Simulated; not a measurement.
**1T-HfO2 on TaC(111): work function and capacitance**

Wanted: Δφ, ε and EOT of 1T-HfO2 on TaC(111).

Method: plane-wave DFT, PBE-D3(BJ), built-in PAW, in the first sound run; inputs show where later runs differ.

### Step 1. Set-up

The cell holds 7 atoms: 4 Ta and 3 C. Cell: a = 3.240 Å, b = 3.240 Å, c = 25.560 Å, α = 90.0°, β = 90.0°, γ = 120.0°. Vacuum lies along c.

### Step 2. The bare metal

The metal alone, strained to the film's lattice, gives the work function from which the change is counted. The dipole correction removes the false field that a one-sided slab makes across the periodic vacuum, so each face gets a flat vacuum level of its own.

Contents of input.yaml:

```yaml
crystal:
  lattice:
    - [3.24, 0.0, 0.0]
    - [-1.62, 2.8059223083, 0.0]
    - [0.0, 0.0, 25.5598880818]
  atoms:
    - { symbol: Ta, position: [0.66666667, 0.33333333, 0.3521142178] }
    - { symbol: C, position: [0.0, 0.0, 0.4014094786] }
    - { symbol: Ta, position: [0.33333333, 0.66666667, 0.4507047393] }
    - { symbol: C, position: [0.66666667, 0.33333333, 0.5] }
    - { symbol: Ta, position: [0.0, 0.0, 0.5492952607] }
    - { symbol: C, position: [0.33333333, 0.66666667, 0.5985905214] }
    - { symbol: Ta, position: [0.66666667, 0.33333333, 0.6478857822] }
kpoints:
  mp_grid: { grid: [12, 12, 1] }
hamiltonian:
  xc: pbe
  dispersion: d3bj
scf:
  occupations: { method: fermi_dirac, width: 0.1 }
  convergence: { dr2_threshold: 1.0e-09 }
efield:
  axis: 3
  dipole_correction: true
  ramp_position: 0.97
  ramp_width: 0.06
relax:
  f_tol: 0.005
  max_steps: 90
  constraints: [{ sites: [0, 1, 2] }]
output:
  write_potential: true
  write_density: true
  volumetric_format: npy
```

Command:

```sh
> dft run input.yaml --threads 4 --pin off --max-ram 12288MiB --backend cpu --events-out ev --progress --plain --runs-dir out
```

Numbers of over 12 decimals in the logs are rounded to 6 here.

What it wrote:

```text
Engine: dft, aarch64-unknown-linux-gnu
Pseudopotentials: kind: paw
Pseudopotential: Ta, paw, valence charge 13, recommended cutoff 420 eV (normal), Ta.paw
Pseudopotential: C, paw, valence charge 4, recommended cutoff 420 eV (normal), C.paw
Functional definition: PBE
  parameter kappa = 0.804
  parameter beta = 0.066725
  exchange = pbe_x(kappa = kappa, mu = beta*pi^2/3)
  correlation = pbe_c(beta = beta)
Crystal: 7 atoms, lattice volume = 232.370 Å³
Basis set: ecut = 420 eV, 4633 PW (Γ), exchange–correlation on 48×48×360 points (8 copies of the dense FFT grid, shifted against one another)
Bands: 39, of which v1, the nominal top of the filled ones, is band 32 counted from 1 (31 counted from 0)
Symmetry: 6 space group operations
k-points: 19 of 144 (time reversal used)
Non-local potential: Ta, projectors of the file, l = 0: 3, l = 1: 2, l = 2: 2, l = 3: 1
Non-local potential: C, projectors of the file, l = 0: 2, l = 1: 2, l = 2: 1
PAW form: soft (Blöchl's): semilocal exchange-correlation on the pseudo side does not see the compensation charge
PAW one-centre angular grid: Ta, 590 points (default); XC on 64 Gauss nodes
PAW one-centre angular grid: C, 110 points (default); XC on 64 Gauss nodes
Initial density: superposition of atomic densities (neutral atoms: chi_scale 0, normalization atom), corrected by the library's trained network
Initial wavefunctions: pseudopotential atomic-orbital guess
Functional: x = pbe(κ = 0.804, μ = 0.219515), c = pbe(β = 0.066725)
SCF iter   1: F=—  HF=-40485.286300 eV  |F-HF|=—  |Δ(HF+E_count)|=         —  Δρ=3.97e-3  dr2=1.55e-1  ethr=1.77e-3  p=0.000 e·Å  D=7.71e-14 V/Å  ΔV_dip=-0.00 eV  dr2_dipole=1.04e-5  V_vac-E_F(+/−)=5.29/5.29 eV  ⟨swp⟩=8.3  Hψ=3802  notcnv=0
efield: sawtooth ramp at fractional position 0.9700 (set: `efield.ramp_position`, or a place that a band, a saddle search or an elastic batch's reference lends), width 0.0600; the density the first Hamiltonian is built on has a dipole p = 0.000 e·Å; the dipole correction subtracts the counter field D = 7.71e-14 V/Å, which shifts the + side's vacuum level by -0.00 eV against the − side's; the planar-averaged density in the ramp window peaks in size at 1.5e-5 e/Å³
preconditioner: auto → LDOS  [metal: Δε(μ)=0.112 eV  Ē_g=6.887 eV  σ=0.100 eV  W_gap=0.27  n_scr=16 (ndim 8)  ℏωp=13.8 eV  f_vac=0.539  D(μ)=2.94/eV (n_scr^D=12)  β→1.0]
SCF iter   2: F=—  HF=-40485.266615 eV  |F-HF|=—  |Δ(HF+E_count)|=   1.97e-2  Δρ=2.87e-3  dr2=3.68e-2  ethr=2.42e-4  p=-0.000 e·Å  D=-1.82e-5 V/Å  ΔV_dip=0.00 eV  dr2_dipole=2.07e-5  V_vac-E_F(+/−)=4.75/4.75 eV  ⟨swp⟩=2.6  Hψ=1333  notcnv=0
SCF iter   3: F=—  HF=-40485.262239 eV  |F-HF|=—  |Δ(HF+E_count)|=   4.38e-3  Δρ=1.30e-3  dr2=7.57e-3  ethr=5.74e-5  p=-0.000 e·Å  D=-8.80e-7 V/Å  ΔV_dip=0.00 eV  dr2_dipole=1.96e-7  V_vac-E_F(+/−)=4.81/4.81 eV  ⟨swp⟩=2.3  Hψ=1228  notcnv=0
SCF iter   4: F=—  HF=-40485.260976 eV  |F-HF|=—  |Δ(HF+E_count)|=   1.26e-3  Δρ=3.53e-4  dr2=7.64e-4  ethr=1.18e-5  p=0.000 e·Å  D=3.45e-6 V/Å  ΔV_dip=-0.00 eV  dr2_dipole=2.12e-8  V_vac-E_F(+/−)=4.78/4.78 eV  ⟨swp⟩=2.1  Hψ=1077  notcnv=0
SCF iter   5: F=—  HF=-40485.260883 eV  |F-HF|=—  |Δ(HF+E_count)|=   9.30e-5  Δρ=1.51e-4  dr2=1.12e-4  ethr=1.19e-6  p=0.000 e·Å  D=2.36e-6 V/Å  ΔV_dip=-0.00 eV  dr2_dipole=2.70e-8  V_vac-E_F(+/−)=4.74/4.74 eV  ⟨swp⟩=3.1  Hψ=1288  notcnv=0
SCF iter   6: F=—  HF=-40485.260876 eV  |F-HF|=—  |Δ(HF+E_count)|=   6.34e-6  Δρ=5.51e-5  dr2=8.70e-6  ethr=1.74e-7  p=0.000 e·Å  D=1.19e-6 V/Å  ΔV_dip=-0.00 eV  dr2_dipole=1.11e-8  V_vac-E_F(+/−)=4.73/4.73 eV  ⟨swp⟩=2.2  Hψ=1043  notcnv=0
SCF iter   7: F=—  HF=-40485.260896 eV  |F-HF|=—  |Δ(HF+E_count)|=   1.96e-5  Δρ=2.25e-5  dr2=1.85e-6  ethr=1.36e-8  p=0.000 e·Å  D=2.61e-7 V/Å  ΔV_dip=-0.00 eV  dr2_dipole=1.84e-10  V_vac-E_F(+/−)=4.73/4.73 eV  ⟨swp⟩=2.7  Hψ=1246  notcnv=0
SCF iter   8: F=—  HF=-40485.260749 eV  |F-HF|=—  |Δ(HF+E_count)|=   1.47e-4  Δρ=7.57e-6  dr2=3.81e-7  ethr=2.89e-9  p=-0.000 e·Å  D=-4.00e-8 V/Å  ΔV_dip=0.00 eV  dr2_dipole=9.25e-11  V_vac-E_F(+/−)=4.73/4.73 eV  ⟨swp⟩=2.5  Hψ=1152  notcnv=0
SCF iter   9: F=—  HF=-40485.260749 eV  |F-HF|=—  |Δ(HF+E_count)|=   1.98e-7  Δρ=3.28e-6  dr2=2.34e-8  ethr=5.95e-10  p=-0.000 e·Å  D=-6.14e-8 V/Å  ΔV_dip=0.00 eV  dr2_dipole=6.89e-11  V_vac-E_F(+/−)=4.73/4.73 eV  ⟨swp⟩=2.2  Hψ=1043  notcnv=0
SCF iter  10: F=—  HF=-40485.260749 eV  |F-HF|=—  |Δ(HF+E_count)|=   7.93e-8  Δρ=9.03e-7  dr2=1.62e-9  ethr=3.65e-11  p=-0.000 e·Å  D=-5.48e-9 V/Å  ΔV_dip=0.00 eV  dr2_dipole=6.08e-13  V_vac-E_F(+/−)=4.73/4.73 eV  ⟨swp⟩=2.8  Hψ=1317  notcnv=0
SCF iter  11: F=-40485.260749 eV  HF=-40485.260749 eV  |F-HF|=1.46e-11  |Δ(HF+E_count)|=   9.20e-9  Δρ=2.75e-7  dr2=2.70e-10  ethr=1.56e-12  p=0.000 e·Å  D=1.32e-9 V/Å  ΔV_dip=-0.00 eV  dr2_dipole=6.37e-14  V_vac-E_F(+/−)=4.73/4.73 eV  ⟨swp⟩=10.2  Hψ=5196  notcnv=0
SCF 1 converged in 11 iterations: F = -40485.260749 eV  dr2 = 2.70e-10
  greatest PAW one-centre occupation: 0.999 electrons in one spin orbital (limit 2), on the Ta atom at site 4 (counted from 0), in its partial waves of l = 0
relax step   1: F+E_penalty+E_count = -40485.26074880 eV  Δ(F+E_penalty+E_count) = +0.000e0 eV  max|allowed force component| = 1.854e0 eV/Å  Δτ_max = 0.0000 Å  (11 SCF iters, accepted)
Initial density: handed on by an earlier stage of this run
Initial wavefunctions: those handed on with the density
SCF iter   1: F=—  HF=-40485.386114 eV  |F-HF|=—  |Δ(HF+E_count)|=         —  Δρ=1.07e-2  dr2=2.16e0  ethr=3.10e-3  p=-0.000 e·Å  D=-3.71e-8 V/Å  ΔV_dip=0.00 eV  dr2_dipole=3.95e-1  V_vac-E_F(+/−)=4.87/4.87 eV  ⟨swp⟩=6.3  Hψ=2186  notcnv=0
efield: sawtooth ramp at fractional position 0.9700 (set: `efield.ramp_position`, or a place that a band, a saddle search or an elastic batch's reference lends), width 0.0600; the density the first Hamiltonian is built on has a dipole p = -0.000 e·Å; the dipole correction subtracts the counter field D = -3.71e-8 V/Å, which shifts the + side's vacuum level by +0.00 eV against the − side's; the planar-averaged density in the ramp window peaks in size at 6.9e-7 e/Å³
preconditioner: auto → LDOS  [metal: Δε(μ)=0.047 eV  Ē_g=6.985 eV  σ=0.100 eV  W_gap=0.12  n_scr=16 (ndim 8)  ℏωp=13.8 eV  f_vac=0.548  D(μ)=3.55/eV (n_scr^D=12)  β→1.0]
SCF iter   2: F=—  HF=-40485.331897 eV  |F-HF|=—  |Δ(HF+E_count)|=   5.42e-2  Δρ=8.29e-3  dr2=6.93e-1  ethr=3.10e-3  p=0.012 e·Å  D=9.62e-3 V/Å  ΔV_dip=-0.25 eV  dr2_dipole=4.70e-3  V_vac-E_F(+/−)=4.48/4.72 eV  ⟨swp⟩=3.1  Hψ=1329  notcnv=0
[...]
SCF iter   9: F=—  HF=-40485.408686 eV  |F-HF|=—  |Δ(HF+E_count)|=   2.42e-8  Δρ=1.72e-6  dr2=1.97e-8  ethr=3.96e-10  p=0.003 e·Å  D=2.05e-3 V/Å  ΔV_dip=-0.05 eV  dr2_dipole=1.61e-9  V_vac-E_F(+/−)=4.69/4.75 eV  ⟨swp⟩=2.0  Hψ=1027  notcnv=0
SCF iter  10: F=—  HF=-40485.408686 eV  |F-HF|=—  |Δ(HF+E_count)|=   1.78e-8  Δρ=8.37e-7  dr2=3.56e-9  ethr=3.07e-11  p=0.003 e·Å  D=2.06e-3 V/Å  ΔV_dip=-0.05 eV  dr2_dipole=9.05e-10  V_vac-E_F(+/−)=4.69/4.75 eV  ⟨swp⟩=2.2  Hψ=1258  notcnv=0
SCF iter  11: F=-40485.408686 eV  HF=-40485.408686 eV  |F-HF|=4.00e-10  |Δ(HF+E_count)|=   2.47e-9  Δρ=3.04e-7  dr2=4.55e-10  ethr=1.56e-12  p=0.003 e·Å  D=2.06e-3 V/Å  ΔV_dip=-0.05 eV  dr2_dipole=2.27e-11  V_vac-E_F(+/−)=4.69/4.75 eV  ⟨swp⟩=10.3  Hψ=5235  notcnv=0
SCF 3 converged in 11 iterations: F = -40485.408686 eV  dr2 = 4.55e-10
relax step   3: F+E_penalty+E_count = -40485.40868553 eV  Δ(F+E_penalty+E_count) = -1.479e-1 eV  max|allowed force component| = 3.709e-1 eV/Å  Δτ_max = 0.0836 Å  (11 SCF iters, accepted)
[...]
relax step   4: F+E_penalty+E_count = -40485.41347116 eV  Δ(F+E_penalty+E_count) = -4.786e-3 eV  max|allowed force component| = 3.522e-2 eV/Å  Δτ_max = 0.0176 Å  (9 SCF iters, accepted)
[...]
relax step   5: F+E_penalty+E_count = -40485.41350061 eV  Δ(F+E_penalty+E_count) = -2.945e-5 eV  max|allowed force component| = 1.081e-2 eV/Å  Δτ_max = 0.0049 Å  (8 SCF iters, accepted)
SCF iter   1: F=—  HF=-40485.413651 eV  |F-HF|=—  |Δ(HF+E_count)|=         —  Δρ=1.43e-4  dr2=3.61e-4  ethr=5.90e-6  p=0.003 e·Å  D=2.41e-3 V/Å  ΔV_dip=-0.06 eV  dr2_dipole=1.11e-4  V_vac-E_F(+/−)=4.69/4.75 eV  ⟨swp⟩=1.9  Hψ=1098  notcnv=0
efield: sawtooth ramp at fractional position 0.9700 (set: `efield.ramp_position`, or a place that a band, a saddle search or an elastic batch's reference lends), width 0.0600; the density the first Hamiltonian is built on has a dipole p = 0.003 e·Å; the dipole correction subtracts the counter field D = 2.41e-3 V/Å, which shifts the + side's vacuum level by -0.06 eV against the − side's; the planar-averaged density in the ramp window peaks in size at 5.6e-6 e/Å³
preconditioner: auto → LDOS  [metal: Δε(μ)=0.091 eV  Ē_g=6.892 eV  σ=0.100 eV  W_gap=0.22  n_scr=16 (ndim 8)  ℏωp=13.8 eV  f_vac=0.541  D(μ)=3.25/eV (n_scr^D=12)  β→1.0]
SCF iter   2: F=—  HF=-40485.413643 eV  |F-HF|=—  |Δ(HF+E_count)|=   8.52e-6  Δρ=8.38e-5  dr2=8.92e-5  ethr=5.64e-7  p=0.003 e·Å  D=2.47e-3 V/Å  ΔV_dip=-0.06 eV  dr2_dipole=4.74e-6  V_vac-E_F(+/−)=4.69/4.75 eV  ⟨swp⟩=2.0  Hψ=1054  notcnv=0
SCF iter   3: F=—  HF=-40485.413661 eV  |F-HF|=—  |Δ(HF+E_count)|=   1.83e-5  Δρ=3.69e-5  dr2=7.79e-6  ethr=1.39e-7  p=0.003 e·Å  D=2.44e-3 V/Å  ΔV_dip=-0.06 eV  dr2_dipole=1.52e-8  V_vac-E_F(+/−)=4.69/4.75 eV  ⟨swp⟩=2.0  Hψ=1048  notcnv=0
SCF iter   4: F=—  HF=-40485.413657 eV  |F-HF|=—  |Δ(HF+E_count)|=   3.96e-6  Δρ=8.08e-6  dr2=2.85e-7  ethr=1.22e-8  p=0.003 e·Å  D=2.44e-3 V/Å  ΔV_dip=-0.06 eV  dr2_dipole=2.45e-8  V_vac-E_F(+/−)=4.69/4.75 eV  ⟨swp⟩=3.1  Hψ=1222  notcnv=0
SCF iter   5: F=—  HF=-40485.413515 eV  |F-HF|=—  |Δ(HF+E_count)|=   1.42e-4  Δρ=2.07e-6  dr2=1.64e-8  ethr=4.45e-10  p=0.003 e·Å  D=2.43e-3 V/Å  ΔV_dip=-0.06 eV  dr2_dipole=4.31e-11  V_vac-E_F(+/−)=4.69/4.75 eV  ⟨swp⟩=2.6  Hψ=1204  notcnv=0
SCF iter   6: F=—  HF=-40485.413515 eV  |F-HF|=—  |Δ(HF+E_count)|=   2.82e-8  Δρ=7.70e-7  dr2=2.69e-9  ethr=2.56e-11  p=0.003 e·Å  D=2.43e-3 V/Å  ΔV_dip=-0.06 eV  dr2_dipole=6.91e-12  V_vac-E_F(+/−)=4.69/4.75 eV  ⟨swp⟩=2.7  Hψ=1327  notcnv=0
SCF iter   7: F=-40485.413515 eV  HF=-40485.413515 eV  |F-HF|=1.82e-10  |Δ(HF+E_count)|=   3.30e-9  Δρ=3.59e-7  dr2=5.73e-10  ethr=1.56e-12  p=0.003 e·Å  D=2.42e-3 V/Å  ΔV_dip=-0.06 eV  dr2_dipole=2.75e-11  V_vac-E_F(+/−)=4.69/4.75 eV  ⟨swp⟩=10.3  Hψ=5164  notcnv=0
SCF 6 converged in 7 iterations: F = -40485.413515 eV  dr2 = 5.73e-10
relax step   6: F+E_penalty+E_count = -40485.41351499 eV  Δ(F+E_penalty+E_count) = -1.437e-5 eV  max|allowed force component| = 6.096e-4 eV/Å  Δτ_max = 0.0021 Å  (7 SCF iters, accepted)
NSCF: frozen V_eff on 19 k-points
the band table was solved once a step of the walk had ended and its energy, with any forces and stress, was formed, with the checks that follow a solve (3408 applications of the Hamiltonian). They found nothing against the state; the energy, forces and stress were not computed again (output.eigenvalues in the input reference)
WARN: The input density's exchange-correlation potential varies sharply where the density is thin. Do not read a vacuum level from v_tot or v_xc, or from such a field of the output density. On a cell that repeats whose density bears no net charge and no dipole along the vacuum's axis use v_es (v_loc + v_h of the components); under efield.dipole_correction with no amplitude use v_es + v_field, which holds any external [...]
SCF converged after 7 iterations
Free energy (F): -40485.413515 eV
Harris-Foulkes:  -40485.413515 eV  (|F-HF|=1.82e-10)
Internal energy: -40485.304820 eV  (E = F + TS)
E sigma→0 (E₀):  -40485.359167 eV
Entropy (-TS):   -0.108695 eV (-15.528 meV/atom)
Fermi energy:    4.258742 eV
Dipole field:    D = 0.002429 V/Å  (p = 0.003119 e·Å, saw-weighted, corrected)
Work function:   Φ+ = 4.6877 eV   Φ− = 4.7498 eV
Levels:          The Fermi level and band energies are counted from a zero that moves with the ramp; work functions are not
--- Per-component energies (eV) ---
  E_band       = -1277.211867
  E_kinetic    = 1718.062620
  E_local      = -71794.133430  (includes V_loc(G=0)·N_el)
  E_nonlocal   = 134.511438
  E_hartree    = 35062.536161
  E_xc         = -1014.953513
  E_vxc        = -990.850264  (∫ρ·V_xc dr)
  E_paw        = -33882.057028  (= ΣΔE_a)
  E_vpaw       = -469.875327  (= ΣTr[D̂ρ^β])
  E_aug_tail   = 0.000636  (compensation charges beyond the density's cutoff)
  E_efield     = 0.000004  (sawtooth field / dipole correction)
  E_vefield    = -0.000019  (∫n·V_field dr)
  E_ewald      = 29293.195473
  E_disp       = -2.467182  (pairwise vdW)
  E_smearing   = -0.108695  (= −TS)
  E_closure    = -0.000000  (closes the sum)
  Σ components = -40485.413515   (vs F -40485.413515, Δ=0.00e0)
--- Forces (eV/Å), atoms counted from 1 ---
  atom   1  Ta     0.00000000     0.00000000     1.72200408
  atom   2  C     -0.00000000    -0.00000000    -1.06488898
  atom   3  Ta    -0.00000000    -0.00000000    -0.65806615
  atom   4  C     -0.00000000     0.00000000    -0.00034637
  atom   5  Ta    -0.00000000     0.00000000     0.00034304
  atom   6  C     -0.00000000     0.00000000     0.00032681
  atom   7  Ta     0.00000000    -0.00000000     0.00060964
  max |Σ_I F_I| component: 1.79e-5 eV/Å
--- Band table (eV; the first three rows and the last of 19) ---
  k-point 0: bands = [... 28 lower, 3.2383, 3.3689, 3.3689, 3.6345, 3.8841, 4.5363, 4.5363, 5.3608, ... 3 higher]
  k-point 1: bands = [... 28 lower, 3.0383, 3.2984, 3.5863, 3.6241, 4.0532, 4.4564, 4.5885, 4.9477, ... 3 higher]
  k-point 2: bands = [... 28 lower, 2.4255, 3.2447, 3.3970, 4.0621, 4.1235, 4.5734, 4.8822, 5.0115, ... 3 higher]
  k-point 18: bands = [... 28 lower, 3.4016, 3.5853, 3.9851, 3.9914, 5.1256, 5.7397, 5.8311, 6.0622, ... 3 higher]
--- Relaxed structure (6 steps of the walk, 5 accepted, 0 SCFs on fresh bases) ---
  F+E_penalty+E_count = -40485.41351499 eV   max|allowed force component| = 6.096e-4 eV/Å
  atoms:
    - { symbol: Ta, position: [0.666667, 0.333333, 0.3521142178] }
    - { symbol: C, position: [5.2112509285377527e-17, 5.286776313154904e-17, 0.4014094786] }
    - { symbol: Ta, position: [0.333333, 0.666667, 0.4507047393] }
    - { symbol: C, position: [0.666667, 0.333333, 0.500766] }
    - { symbol: Ta, position: [5.493694419728912e-17, 5.2867763131549067e-17, 0.551230] }
    - { symbol: C, position: [0.333333, 0.666667, 0.601492] }
    - { symbol: Ta, position: [0.666667, 0.333333, 0.644855] }
```

Elapsed: 23 s, on 4 threads of Arm Neoverse V2, shared host; peak memory 0.57 GiB.

Relaxation path:

```tsv
step	energy less that of the first step (eV)	largest force component (eV/Å)
1	0.0000	1.8544
2	0.0174	2.0948
3	-0.1479	0.3709
4	-0.1527	0.0352
5	-0.1528	0.0108
6	-0.1528	0.0006
```

Relaxation step 2 was tried and not accepted.

Forces are held to the 6 operations that the run works with; a distortion that breaks them can't arise in this run.

The atoms that moved most (Å):

```tsv
atom	dx	dy	dz	length
Ta7	0.000	0.000	-0.077	0.077
C6	0.000	0.000	0.074	0.074
Ta5	0.000	0.000	0.049	0.049
C4	0.000	0.000	0.020	0.020
```

Numbers from this step:

```yaml
energy_at_zero_smearing: -40485.3592 eV
work_function_upper_face: 4.688 eV
work_function_lower_face: 4.750 eV
dipole_along_the_normal: 0.003119 e·Å
step_between_the_vacuum_levels: -0.06208 eV
```

Running mean over 2.52 and then 5.419 Å of the planar mean; the ramp of the sawtooth is left out. Table of electron's electrostatic potential energy less the Fermi level by z:

z (Å), electron's electrostatic potential energy less the Fermi level (eV) and a bar from the least value:
```
      3.0        4.7 ##############################
      3.5        4.7 ##############################
      4.0        4.7 ##############################
      4.5        4.5 ##############################
      5.0        4.1 #############################
      5.5        3.3 ###########################
      6.0        2.2 #########################
      6.5        0.9 #######################
      7.0       -0.5 ####################
      7.5       -2.0 ##################
      8.0       -3.5 ###############
      8.5       -5.0 ############
      9.0       -6.5 ##########
      9.5       -8.0 #######
     10.0       -9.3 #####
     10.5      -10.3 ###
     11.0      -10.9 #
     11.5      -11.3 #
     12.0      -11.5 
     12.5      -11.7 
     13.0      -11.7 
     13.5      -11.8 
     14.0      -11.6 
     14.5      -11.2 #
     15.0      -10.6 ##
     15.5       -9.5 ####
     16.0       -8.2 ######
     16.5       -6.8 #########
     17.0       -5.3 ############
     17.5       -3.8 ##############
     18.0       -2.2 #################
     18.5       -0.6 ####################
     19.0        0.8 #######################
     19.5        2.2 #########################
     20.0        3.3 ###########################
     20.5        4.0 #############################
     21.0        4.5 #############################
     21.5        4.6 ##############################
     22.0        4.7 ##############################
     22.5        4.7 ##############################
```

The relaxation took 6 steps and lowered the energy by 0.15 eV; the largest force on the free atoms ends at 6.1e-4 eV/Å.

The work function of the upper face is 4.69 eV.

(Part 1 of 6 ends here.)

[Logs are printed without paths, hosts, clocks, repeated set-up lines and the standing remarks that a program may print on its own settings, such as how far it seeks lower states.]

[Hosts, paths, dates, database ids (printed as entryN), source tags and the programs' standing remarks are cut or masked in the printed files.]

[Maps of the electrostatic potential energy from the program leave out the sawtooth potential of an applied field or a dipole correction, so their vacuum need not be flat; planar profiles and work functions include it.]
